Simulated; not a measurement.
# Simulated STM of Pd(110)-(3x1)-Li, hollow site, part 2 of 3

Aim: Tersoff-Hamann images and vacuum spectra of Pd(110)-(3x1)-Li, hollow site.

Plane-wave DFT, PBEsol, built-in PAW (the session's first sound run).

So far, work function, upper face (eV): step 2 (relaxation) 3.60.

## (3) Band densities for the images

This step: plane-wave DFT, PBEsol, built-in PAW; Tersoff-Hamann images.

In the Tersoff-Hamann model the current follows the density of the states between the Fermi level and the bias, at the tip's place. That density is a faint tail, so the mesh is dense, empty bands are added and converged tightly, and narrow windows give the spectrum.

input.yaml reads:

```yaml
crystal:
  lattice:
    - [3.89, 0.0, 0.0]
    - [0.0, 8.2519361364, 0.0]
    - [0.0, 0.0, 23.8201988287]
  atoms:
    - { symbol: Pd, position: [0.0, 1.7e-09, 0.3568400105] }
    - { symbol: Pd, position: [0.0, 0.3333333317, 0.3568400105] }
    - { symbol: Pd, position: [0.0, 0.6666666667, 0.3568400105] }
    - { symbol: Pd, position: [0.5, 0.1666666667, 0.4145776767] }
    - { symbol: Pd, position: [0.5, 0.5000000017, 0.4145776767] }
    - { symbol: Pd, position: [0.5, 0.8333333317, 0.4145776767] }
    - { symbol: Pd, position: [0.0, -0.0004056353, 0.4706194259] }
    - { symbol: Pd, position: [0.0, 0.3337389687, 0.4706194259] }
    - { symbol: Pd, position: [0.0, 0.6666666667, 0.4706068143] }
    - { symbol: Pd, position: [0.5, 0.1666666667, 0.5302228861] }
    - { symbol: Pd, position: [0.5, 0.5004922764, 0.5313362969] }
    - { symbol: Pd, position: [0.5, 0.832841057, 0.5313362969] }
    - { symbol: Pd, position: [0.0, -5.90603e-05, 0.5834172955] }
    - { symbol: Pd, position: [0.0, 0.3333923937, 0.5834172955] }
    - { symbol: Pd, position: [0.0, 0.6666666667, 0.5828182115] }
    - { symbol: Li, position: [0.5, 0.1666666667, 0.6364486573] }
kpoints:
  mp_grid: { grid: [16, 8, 1] }
hamiltonian:
  xc: pbesol
scf:
  occupations: { method: fermi_dirac, width: 0.05 }
  convergence: { dr2_threshold: 1.0e-09 }
  n_extra_bands: 31
efield:
  axis: 3
  dipole_correction: true
  ramp_position: 0.97
  ramp_width: 0.06
output:
  band_densities:
    - { e_range: [-0.2, 0] }
    - { e_range: [-0.7, 0] }
    - { e_range: [-1.5, 0] }
    - { e_range: [0, 0.2] }
    - { e_range: [0, 0.7] }
    - { e_range: [0, 1.5] }
    - { e_range: [-2.0, -1.8] }
    - { e_range: [-1.8, -1.6] }
    - { e_range: [-1.6, -1.4] }
    - { e_range: [-1.4, -1.2] }
    - { e_range: [-1.2, -1.0] }
    - { e_range: [-1.0, -0.8] }
    - { e_range: [-0.8, -0.6] }
    - { e_range: [-0.6, -0.4] }
    - { e_range: [-0.4, -0.2] }
    - { e_range: [0.2, 0.4] }
    - { e_range: [0.4, 0.6] }
    - { e_range: [0.6, 0.8] }
    - { e_range: [0.8, 1.0] }
    - { e_range: [1.0, 1.2] }
    - { e_range: [1.2, 1.4] }
    - { e_range: [1.4, 1.6] }
    - { e_range: [1.6, 1.8] }
    - { e_range: [1.8, 2.0] }
  band_residual_tolerance: 0.0001
  dos: { projected: true, e_range: [-5, 4] }
  write_potential: true
  write_density: true
  volumetric_format: npy
```

Run with:

```bash
$ dft run input.yaml --threads 4 --pin off --max-ram 6144MiB --backend cpu --events-out ev --progress --plain --runs-dir out
```

Numbers of over 12 decimals in the logs are rounded to 6 here.

What it wrote:

```text
[...]
Crystal: 16 atoms, lattice volume = 764.629 Å³
Basis set: ecut = 420 eV, 15005 PW (Γ)
Bands: 168, of which v1, the nominal top of the filled ones, is band 137 counted from 1 (136 counted from 0)
Symmetry: 4 space group operations
[...]
k-points: 45 of 128
[...]
SCF iter   1: F=—  HF=-103796.402145 eV  |F-HF|=—  |Δ(HF+E_count)|=         —  Δρ=1.05e-2  dr2=2.54e0  ethr=1.77e-3  p=0.178 e·Å  D=4.22e-2 V/Å  ΔV_dip=-1.00 eV  dr2_dipole=1.65e-3  V_vac-E_F(+/−)=3.53/4.54 eV  ⟨swp⟩=8.1  Hψ=34557  notcnv=0  defer=324
[...]
SCF iter  16: F=-103796.233182 eV  HF=-103796.233182 eV  |F-HF|=1.60e-10  |Δ(HF+E_count)|=   3.29e-9  Δρ=1.50e-7  dr2=4.38e-10  ethr=1.00e-12  p=0.217 e·Å  D=5.14e-2 V/Å  ΔV_dip=-1.22 eV  dr2_dipole=1.01e-12  V_vac-E_F(+/−)=3.57/4.80 eV  ⟨swp⟩=20.4  Hψ=37675  notcnv=0
SCF 1 converged in 16 iterations: F = -103796.233182 eV  dr2 = 4.38e-10
[...]
WARN: The input density's exchange-correlation potential varies sharply where the density is thin. Do not read a vacuum level from v_tot or v_xc, or from such a field of the output density. On a cell that repeats whose density bears no net charge and no dipole along the vacuum's axis use v_es (v_loc + v_h of the components); under efield.dipole_correction with no amplitude use v_es + v_field, which holds any external [...]
SCF converged after 16 iterations
the last check of whether an eigenvalue changes by more than its tolerance under the output density was not made (no_room)
Free energy (F): -103796.233182 eV
[...]
Internal energy: -103795.932756 eV  (E = F + TS)
E sigma→0 (E₀):  -103796.082969 eV
Entropy (-TS):   -0.300426 eV (-18.777 meV/atom)
Fermi energy:    2.809857 eV
Dipole field:    D = 0.051396 V/Å  (p = 0.217180 e·Å, saw-weighted, corrected)
Work function:   Φ+ = 3.5738 eV   Φ− = 4.7981 eV
[...]
--- Band table (eV; the first three rows and the last of 45) ---
  k-point 0: bands = [... 133 lower, 2.6464, 2.6698, 2.6979, 2.7020, 2.8541, 2.9165, 2.9281, 2.9595, ... 27 higher]
  k-point 1: bands = [... 133 lower, 2.6310, 2.7723, 2.8751, 2.8770, 2.8940, 2.9877, 2.9983, 3.0229, ... 27 higher]
  k-point 2: bands = [... 133 lower, 2.6915, 2.8100, 2.8277, 2.8499, 2.8992, 2.9542, 3.0168, 3.0491, ... 27 higher]
  k-point 44: bands = [... 133 lower, 2.8170, 2.8356, 2.8801, 2.9470, 3.0105, 3.1237, 3.1501, 3.9776, ... 27 higher]
--- Band densities, each state counted as filled ---
  window                                       electrons  max residual (eV)  cut levels
  e_range: [-0.2, 0]                            7.390625             2.7e-6           0
  e_range: [-0.7, 0]                           25.562500             2.7e-6           0
  e_range: [-1.5, 0]                           51.765625             2.7e-6           0
  e_range: [0, 0.2]                             6.093750             1.1e-5           0
  e_range: [0, 0.7]                             8.921875             2.4e-5           0
  e_range: [0, 1.5]                            12.203125             4.9e-5           0
  e_range: [-2, -1.8]                           4.734375             1.8e-6           0
  e_range: [-1.8, -1.6]                         4.906250             1.7e-6           0
  e_range: [-1.6, -1.4]                         6.875000             2.2e-6           0
  e_range: [-1.4, -1.2]                         6.515625             2.2e-6           0
  e_range: [-1.2, -1]                           6.468750             1.9e-6           0
  e_range: [-1, -0.8]                           6.062500             2.2e-6           0
  e_range: [-0.8, -0.6]                         6.937500             2.1e-6           0
  e_range: [-0.6, -0.4]                         7.375000             2.0e-6           0
  e_range: [-0.4, -0.2]                         7.250000             2.2e-6           0
  e_range: [0.2, 0.4]                           1.578125             9.4e-6           0
  e_range: [0.4, 0.6]                           0.875000             6.2e-6           0
  e_range: [0.6, 0.8]                           0.718750             3.3e-5           0
  e_range: [0.8, 1]                             0.984375             4.8e-5           0
  e_range: [1, 1.2]                             0.875000             4.9e-5           0
  e_range: [1.2, 1.4]                           0.593750             3.6e-5           0
  e_range: [1.4, 1.6]                           1.046875             3.6e-5           0
  e_range: [1.6, 1.8]                           0.796875             3.5e-5           0
  e_range: [1.8, 2]                             1.281250             3.8e-5           0
```

It took 6.2 min on 4 threads of Arm Neoverse V1, shared host; peak memory 4.9 GiB; 24 min of CPU time.

Reading the cycles: dr2 is the Hartree energy of the density residual (eV), the measure of convergence; HF is the Harris–Foulkes estimate of the energy, which meets the free energy F at convergence.

Numbers from this step:

```
energy at zero smearing        : -103796.0830 eV
work function, upper face      : 3.574 eV
work function, lower face      : 4.798 eV
dipole along the normal        : 0.2172 e·Å
decay constant at -0.2 V       : 1.065 Å⁻¹
decay constant at -0.7 V       : 1.094 Å⁻¹
decay constant at -1.5 V       : 1.113 Å⁻¹
decay constant at +0.2 V       : 0.9377 Å⁻¹
decay constant at +0.7 V       : 0.9482 Å⁻¹
decay constant at +1.5 V       : 0.9491 Å⁻¹
step between the vacuum levels : -1.224 eV
```

Tip height over the top atom over a1 and a2. Constant current at the density 1.772e-05 e/Å^3, sample bias +0.2 V.

Values in Å, 12 rows by 16 columns, each cell a mean:
```
3.52 3.52 3.51 3.51 3.50 3.50 3.49 3.49 3.49 3.49 3.50 3.50 3.51 3.51 3.52 3.52
3.32 3.32 3.32 3.31 3.30 3.29 3.29 3.28 3.28 3.28 3.29 3.30 3.30 3.31 3.32 3.32
3.13 3.13 3.12 3.11 3.10 3.09 3.08 3.07 3.07 3.07 3.08 3.09 3.10 3.12 3.12 3.13
3.05 3.04 3.03 3.02 3.00 2.99 2.98 2.97 2.97 2.97 2.98 3.00 3.01 3.03 3.04 3.04
3.07 3.06 3.06 3.04 3.03 3.02 3.00 3.00 2.99 3.00 3.01 3.02 3.04 3.05 3.06 3.07
3.20 3.19 3.19 3.18 3.17 3.16 3.15 3.14 3.14 3.15 3.15 3.16 3.17 3.18 3.19 3.20
3.41 3.41 3.40 3.39 3.39 3.38 3.37 3.37 3.37 3.37 3.38 3.38 3.39 3.40 3.40 3.41
3.59 3.59 3.59 3.58 3.58 3.57 3.57 3.57 3.57 3.57 3.57 3.57 3.58 3.58 3.59 3.59
3.73 3.73 3.73 3.72 3.72 3.72 3.71 3.71 3.71 3.71 3.71 3.72 3.72 3.73 3.73 3.73
3.79 3.79 3.79 3.78 3.78 3.78 3.77 3.77 3.77 3.77 3.77 3.78 3.78 3.78 3.79 3.79
3.77 3.77 3.77 3.77 3.76 3.76 3.76 3.76 3.76 3.76 3.76 3.76 3.76 3.77 3.77 3.77
3.69 3.68 3.68 3.68 3.67 3.67 3.67 3.66 3.66 3.67 3.67 3.67 3.68 3.68 3.68 3.69
```
Columns: a1 from 0 to 0.963; rows upwards: a2 from 0 to 0.967.

Tip height over the top atom over a1 and a2. Constant current at the density 8.794e-05 e/Å^3, sample bias +1.5 V.

Ten even steps from '0' (2.98 Å) to '9' (3.82 Å), each cell a mean:
```
777776666666666666666667777
666555555555555555555555566
444444444433333333444444444
333333222222222222222233333
222222111111111111111122222
111111110000000000001111111
111110000000000000000001111
111110000000000000000001111
111111110000000000001111111
222222111111111111111122222
333333322222222222222333333
444444444444433444444444444
666655555555555555555555666
777777666666666666666677777
888888887777777777778888888
999998888888888888888889999
999999999998888889999999999
999999999999999999999999999
999999999999999999999999999
999999999998888889999999999
999988888888888888888888999
888888877777777777777888888
```
Columns: a1 from 0 to 0.963; rows upwards: a2 from 0 to 0.967.

Tip height over the top atom over a1 and a2. Constant current at the density 3.510e-06 e/Å^3, sample bias -0.2 V.

Ten even steps from '0' (2.73 Å) to '9' (3.85 Å), each cell a mean:
```
777777777766666666777777777
776666666655555555666666667
555555554444444444445555555
444444333332222223333344444
333333222211111111222233333
332222211110000001111222223
222222111000000000011122222
222222111000000000011122222
332222211110000001111222223
333333222211111111222233333
444444333332222223333344444
655555555444444444455555555
777666666655555555666666677
888777777776666667777777788
888888888887777778888888888
999999988888888888888999999
999999999998888889999999999
999999999999999999999999999
999999999999999999999999999
999999999988888888999999999
999999988888888888888999999
888888888877777777888888888
```
Columns: a1 from 0 to 0.963; rows upwards: a2 from 0 to 0.967.

Tip height over the top atom over a1 and a2. Constant current at the density 8.916e-06 e/Å^3, sample bias -0.7 V.

Values in Å, 12 rows by 16 columns, each cell a mean:
```
3.57 3.56 3.55 3.53 3.50 3.48 3.45 3.44 3.43 3.44 3.46 3.49 3.51 3.54 3.55 3.56
3.38 3.37 3.35 3.33 3.30 3.27 3.24 3.22 3.22 3.23 3.25 3.28 3.31 3.34 3.36 3.37
3.20 3.19 3.17 3.14 3.10 3.07 3.03 3.01 3.00 3.02 3.05 3.08 3.12 3.15 3.18 3.19
3.13 3.12 3.10 3.07 3.03 2.99 2.95 2.92 2.92 2.93 2.96 3.00 3.04 3.08 3.11 3.12
3.14 3.14 3.12 3.08 3.05 3.01 2.97 2.94 2.94 2.95 2.98 3.02 3.06 3.10 3.12 3.14
3.25 3.25 3.23 3.20 3.17 3.13 3.10 3.08 3.07 3.09 3.11 3.15 3.18 3.21 3.24 3.25
3.46 3.45 3.44 3.41 3.39 3.36 3.33 3.31 3.31 3.32 3.34 3.37 3.40 3.42 3.44 3.45
3.63 3.63 3.62 3.60 3.57 3.55 3.53 3.51 3.51 3.52 3.54 3.56 3.58 3.61 3.62 3.63
3.76 3.76 3.75 3.73 3.71 3.69 3.67 3.66 3.65 3.66 3.68 3.69 3.72 3.74 3.75 3.76
3.81 3.81 3.80 3.78 3.76 3.74 3.72 3.71 3.71 3.72 3.73 3.75 3.77 3.79 3.80 3.81
3.80 3.79 3.78 3.77 3.75 3.73 3.71 3.70 3.69 3.70 3.72 3.73 3.75 3.77 3.79 3.80
3.72 3.72 3.70 3.69 3.67 3.64 3.62 3.61 3.61 3.62 3.63 3.65 3.67 3.70 3.71 3.72
```
Columns: a1 from 0 to 0.963; rows upwards: a2 from 0 to 0.967.

Density over a1 and a2. Constant height 3.5 Å over the top atom, sample bias +0.2 V.

Values in units of 1e-5 e/Å³, 12 rows by 16 columns, each cell a mean:
```
1.8 1.8 1.8 1.8 1.8 1.8 1.8 1.8 1.8 1.8 1.8 1.8 1.8 1.8 1.8 1.8
1.3 1.3 1.3 1.3 1.3 1.2 1.2 1.2 1.2 1.2 1.2 1.3 1.3 1.3 1.3 1.3
0.9 0.9 0.9 0.9 0.9 0.9 0.9 0.9 0.9 0.9 0.9 0.9 0.9 0.9 0.9 0.9
0.8 0.8 0.8 0.8 0.8 0.8 0.7 0.7 0.7 0.7 0.8 0.8 0.8 0.8 0.8 0.8
0.8 0.8 0.8 0.8 0.8 0.8 0.8 0.8 0.8 0.8 0.8 0.8 0.8 0.8 0.8 0.8
1.0 1.0 1.0 1.0 1.0 1.0 1.0 1.0 1.0 1.0 1.0 1.0 1.0 1.0 1.0 1.0
1.5 1.5 1.5 1.5 1.5 1.4 1.4 1.4 1.4 1.4 1.4 1.5 1.5 1.5 1.5 1.5
2.1 2.1 2.1 2.1 2.1 2.0 2.0 2.0 2.0 2.0 2.0 2.0 2.1 2.1 2.1 2.1
2.8 2.8 2.7 2.7 2.7 2.7 2.7 2.6 2.6 2.7 2.7 2.7 2.7 2.7 2.7 2.8
3.1 3.1 3.1 3.1 3.0 3.0 3.0 3.0 3.0 3.0 3.0 3.0 3.0 3.1 3.1 3.1
3.0 3.0 3.0 3.0 2.9 2.9 2.9 2.9 2.9 2.9 2.9 2.9 3.0 3.0 3.0 3.0
2.5 2.5 2.5 2.5 2.5 2.5 2.4 2.4 2.4 2.4 2.4 2.5 2.5 2.5 2.5 2.5
```
Columns: a1 from 0 to 0.963; rows upwards: a2 from 0 to 0.967.

Table of local density of states 4 A over the top atom by energy, zero at the Fermi level; values in e/(Å³ eV):

```tsv
energy (eV)	mean over the cell	over Li (atom 16)	over Pd (atom 13)
-1.90	6.6e-7	1.4e-6	9.8e-7
-1.70	2.2e-6	4.3e-6	3.3e-6
-1.50	1.2e-6	1.9e-6	1.6e-6
-1.30	2.6e-6	4.5e-6	3.5e-6
-1.10	2.6e-6	3.7e-6	3.6e-6
-0.90	7.6e-6	1.2e-5	9.9e-6
-0.70	3.1e-6	3.4e-6	4.2e-6
-0.50	4.5e-6	7.5e-6	6.3e-6
-0.30	3.5e-6	5.3e-6	5.1e-6
-0.10	6.1e-6	1.0e-5	9.2e-6
0.10	3.5e-5	5.8e-5	4.5e-5
0.30	4.1e-5	7.4e-5	5.6e-5
0.50	1.9e-5	3.1e-5	2.6e-5
0.70	1.9e-5	2.4e-5	2.3e-5
0.90	1.7e-5	2.3e-5	2.2e-5
1.10	1.6e-5	2.4e-5	2.3e-5
1.30	2.1e-5	3.4e-5	3.1e-5
1.50	2.9e-5	5.3e-5	4.3e-5
1.70	6.1e-5	1.2e-4	8.4e-5
1.90	4.2e-4	7.3e-4	5.5e-4
```

States from -0.2 to 0 eV. Table of planar mean of the window's density by height over the top atom:

```tsv
height over the top atom (Å)	planar mean of the window's density (e/Å³)
1.50	2.2e-4
1.75	1.3e-4
2.00	8.0e-5
2.25	4.8e-5
2.50	2.9e-5
2.75	1.7e-5
3.00	1.0e-5
3.25	6.0e-6
3.50	3.5e-6
3.75	2.1e-6
4.00	1.2e-6
4.25	7.1e-7
4.50	4.2e-7
4.75	2.4e-7
5.00	1.4e-7
5.25	8.4e-8
5.50	4.9e-8
5.75	2.9e-8
6.00	1.7e-8
6.25	1.0e-8
6.50	5.9e-9
6.75	3.5e-9
7.00	2.1e-9
```

Projected DOS per atom over height of the atomic layer and energy from the Fermi level. Layers: Pd3 Pd3 Pd3 Pd3 Pd3 Li from below.

Ten even steps from '0' (0.01 states/eV) to '9' (2.99 states/eV), each cell a mean:
```
000000
000000
000000
000000
000000
000000
000000
000000
000000
556541
976770
864680
866670
935380
744480
887780
556550
794760
243550
266630
159520
147510
```
Columns: height of the atomic layer (Å) from 8.5 to 15.2 (not evenly spaced); rows upwards: energy from the Fermi level (eV) from -4.97 to 3.92.

Band density in the cb plane at fractional x = 0.500, with atoms of Pd and Li within 0.2 Å of it.

Values in Å⁻³, 12 rows by 16 columns, each cell a mean:
```
0.00 0.00 0.00 0.04 0.01 0.01 0.04 0.00 0.00 0.00 0.00 0.00 0.00 0.00 0.00 0.00
0.00 0.00 0.02 0.22 0.04 0.04 0.20 0.02 0.00 0.00 0.00 0.00 0.00 0.00 0.00 0.00
0.00 0.00 0.01 0.18 0.04 0.04 0.16 0.01 0.00 0.00 0.00 0.00 0.00 0.00 0.00 0.00
0.00 0.00 0.00 0.02 0.00 0.00 0.02 0.00 0.00 0.00 0.00 0.00 0.00 0.00 0.00 0.00
0.00 0.00 0.00 0.04 0.01 0.01 0.04 0.00 0.00 0.00 0.00 0.00 0.00 0.00 0.00 0.00
0.00 0.00 0.02 0.22 0.04 0.04 0.20 0.02 0.00 0.00 0.00 0.00 0.00 0.00 0.00 0.00
0.00 0.00 0.02 0.18 0.03 0.03 0.16 0.01 0.00 0.00 0.00 0.00 0.00 0.00 0.00 0.00
0.00 0.00 0.00 0.02 0.00 0.00 0.02 0.00 0.00 0.00 0.00 0.00 0.00 0.00 0.00 0.00
0.00 0.00 0.01 0.04 0.01 0.01 0.04 0.00 0.00 0.00 0.00 0.00 0.00 0.00 0.00 0.00
0.00 0.00 0.02 0.22 0.04 0.04 0.17 0.01 0.00 0.00 0.00 0.00 0.00 0.00 0.00 0.00
0.00 0.00 0.02 0.18 0.04 0.03 0.14 0.01 0.00 0.00 0.00 0.00 0.00 0.00 0.00 0.00
0.00 0.00 0.00 0.02 0.00 0.00 0.01 0.00 0.00 0.00 0.00 0.00 0.00 0.00 0.00 0.00
```
Columns run along c (16.0 Å, from fractional 0.27 to 0.95 of the cell), rows up along b (8.3 Å). Atoms in or near the plane, at fractional coordinates: Pd at (0.41, 0.17), Pd at (0.41, 0.50), Pd at (0.41, 0.83), Pd at (0.53, 0.17), Pd at (0.53, 0.50), Pd at (0.53, 0.83), Li at (0.64, 0.17).

Band density in the cb plane at fractional x = 0.500, with atoms of Pd and Li within 0.2 Å of it.

Ten steps, logarithmic in the rise over the least value, from '0' (0.0 Å⁻³) to '9' (1.1 Å⁻³), each cell a mean:
```
00000111333210123332100000000000000000000000
00000124677631246764210000000000000000000000
00000136899841379997410000000000000000000000
00000136999851379998420000000000000000000000
00000125899841368986410000000000000000000000
00000113566531246664210000000000000000000000
00000001233210012331110000000000000000000000
00000001222210012221100000000000000000000000
00000113566420135654210000000000000000000000
00000125898741368886310000000000000000000000
00000136999851379998420000000000000000000000
00000136899851379997420000000000000000000000
00000124677631257775210000000000000000000000
00000112344310123432100000000000000000000000
00001101122100012221001100000000000000000000
00000112455320134442101100000000000000000000
00000124788631257875210000000000000000000000
00000136899851379997310010000000000000000000
00000136899851379997410010000000000000000000
00000125788741257875310000000000000000000000
00000112455420134543101000000000000000000000
00001101122100011221001100000000000000000000
```
Columns run along c (16.0 Å, from fractional 0.27 to 0.95 of the cell), rows up along b (8.3 Å). Atoms in or near the plane, at fractional coordinates: Pd at (0.41, 0.17), Pd at (0.41, 0.50), Pd at (0.41, 0.83), Pd at (0.53, 0.17), Pd at (0.53, 0.50), Pd at (0.53, 0.83), Li at (0.64, 0.17).

Band density in the cb plane at fractional x = 0.500, with atoms of Pd and Li within 0.2 Å of it.

Values in Å⁻³, 12 rows by 16 columns, each cell a mean:
```
0.0 0.0 0.0 0.3 0.1 0.1 0.3 0.0 0.0 0.0 0.0 0.0 0.0 0.0 0.0 0.0
0.0 0.0 0.2 1.5 0.5 0.5 1.5 0.2 0.0 0.0 0.0 0.0 0.0 0.0 0.0 0.0
0.0 0.0 0.2 1.1 0.3 0.3 1.1 0.2 0.0 0.0 0.0 0.0 0.0 0.0 0.0 0.0
0.0 0.0 0.0 0.1 0.0 0.0 0.1 0.0 0.0 0.0 0.0 0.0 0.0 0.0 0.0 0.0
0.0 0.0 0.0 0.3 0.1 0.1 0.3 0.0 0.0 0.0 0.0 0.0 0.0 0.0 0.0 0.0
0.0 0.0 0.2 1.5 0.5 0.5 1.5 0.2 0.0 0.0 0.0 0.0 0.0 0.0 0.0 0.0
0.0 0.0 0.2 1.1 0.3 0.4 1.1 0.2 0.0 0.0 0.0 0.0 0.0 0.0 0.0 0.0
0.0 0.0 0.0 0.1 0.0 0.0 0.1 0.0 0.0 0.0 0.0 0.0 0.0 0.0 0.0 0.0
0.0 0.0 0.0 0.3 0.1 0.1 0.2 0.0 0.0 0.0 0.0 0.0 0.0 0.0 0.0 0.0
0.0 0.0 0.2 1.5 0.5 0.5 1.3 0.2 0.0 0.0 0.0 0.0 0.0 0.0 0.0 0.0
0.0 0.0 0.2 1.1 0.3 0.3 1.0 0.1 0.0 0.0 0.0 0.0 0.0 0.0 0.0 0.0
0.0 0.0 0.0 0.1 0.0 0.0 0.1 0.0 0.0 0.0 0.0 0.0 0.0 0.0 0.0 0.0
```
Columns run along c (16.0 Å, from fractional 0.27 to 0.95 of the cell), rows up along b (8.3 Å). Atoms in or near the plane, at fractional coordinates: Pd at (0.41, 0.17), Pd at (0.41, 0.50), Pd at (0.41, 0.83), Pd at (0.53, 0.17), Pd at (0.53, 0.50), Pd at (0.53, 0.83), Li at (0.64, 0.17).

By hand: a state at energy E under a flat barrier decays with κ = 0.512 √(barrier in eV) Å⁻¹. For the window at +0.2 V the mean barrier is 3.57 − (+0.10) = 3.47 eV, so κ = 0.95 Å⁻¹ for states at the zone centre; the fit gives 0.94 Å⁻¹. The two agree.

Over the biases and setpoints the corrugation runs from 0.77 to 1.1 Å.

[end of part 2 of 3]

[Logs are printed without paths, hosts, clocks, repeated set-up lines and the standing remarks that a program may print on its own settings, such as how far it seeks lower states.]

[Hosts, paths, dates, database ids (printed as entryN), source tags and the programs' standing remarks are cut or masked in the printed files.]
